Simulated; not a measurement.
Entries from a set of simulations; values are calculated unless marked as measured. Some values are withheld and marked by numbers in brackets.

**The 2H-MoSe2 bilayer (2H stacking) under a gate**

The cell holds 6 atoms: 4 Se and 2 Mo. Its edges and angles: a = 3.280 Å, b = 3.280 Å, c = 49.923 Å, α = 90.0°, β = 90.0°, γ = 120.0°. Regions: layer 1: 2H-MoSe2, 3 atoms (2 Se and 1 Mo); layer 2: 2H-MoSe2, 3 atoms (2 Se and 1 Mo). Vacuum lies along c.

```xyz
6
Lattice="3.2800 0.0000 0.0000 -1.6400 2.8406 0.0000 0.0000 0.0000 49.9227" Properties=species:S:1:pos:R:3
Se    0.0000    1.8937   20.1000
Mo    0.0000    0.0000   21.7747
Se    0.0000    1.8937   23.4492
Se    0.0000    0.0000   26.4736
Mo    0.0000    1.8937   28.1481
Se    0.0000    0.0000   29.8227
```

- method: plane-wave DFT, PBE-D3(BJ), built-in PAW (and 1 further level or step)
- program: unnamed code
- settings of one run: cutoff 420 eV, 48×48×1 k-mesh, Fermi-Dirac occupations, smearing width 0.02585 eV, 2 layers, stack 2H-MoSe2 bilayer (2H stacking), gates one, above, added electrons 0, PAW set soft 2, distance from the layer to a gate 5 Å
- cost: 12 runs, 1.7 h in all on 4 threads of Arm Neoverse N1, shared host (the runs of this entry)
- notes: Spin-orbit coupling is left out, which matters for the bands of elements this heavy.
- gap with uncharged gates: 1.09 eV
- gate voltage at 10×10¹³ holes per cm²: [1]
- gate voltage at 10×10¹³ electrons per cm²: +7.45 V
- total capacitance near 8×10¹³ holes per cm²: 2.16 µF/cm²

Fill in the bracketed values.

[1] gate voltage at 10×10¹³ holes per cm² (2H-MoSe2 bilayer, 2H (AA')): -8.02 V. Putting 10×10¹³ holes per cm² on the layer takes -8.02 V on the gate; how far the Fermi level moves against the bands is taken for single layers without spin and with an even electron count alone.

[Logs are printed without paths, hosts, clocks, repeated set-up lines and the standing remarks that a program may print on its own settings, such as how far it seeks lower states.]

[Hosts, paths, dates, database ids (printed as entryN), source tags and the programs' standing remarks are cut or masked in the printed files.]

[Maps of the electrostatic potential energy from the program leave out the sawtooth potential of an applied field or a dipole correction, so their vacuum need not be flat; planar profiles and work functions include it.]
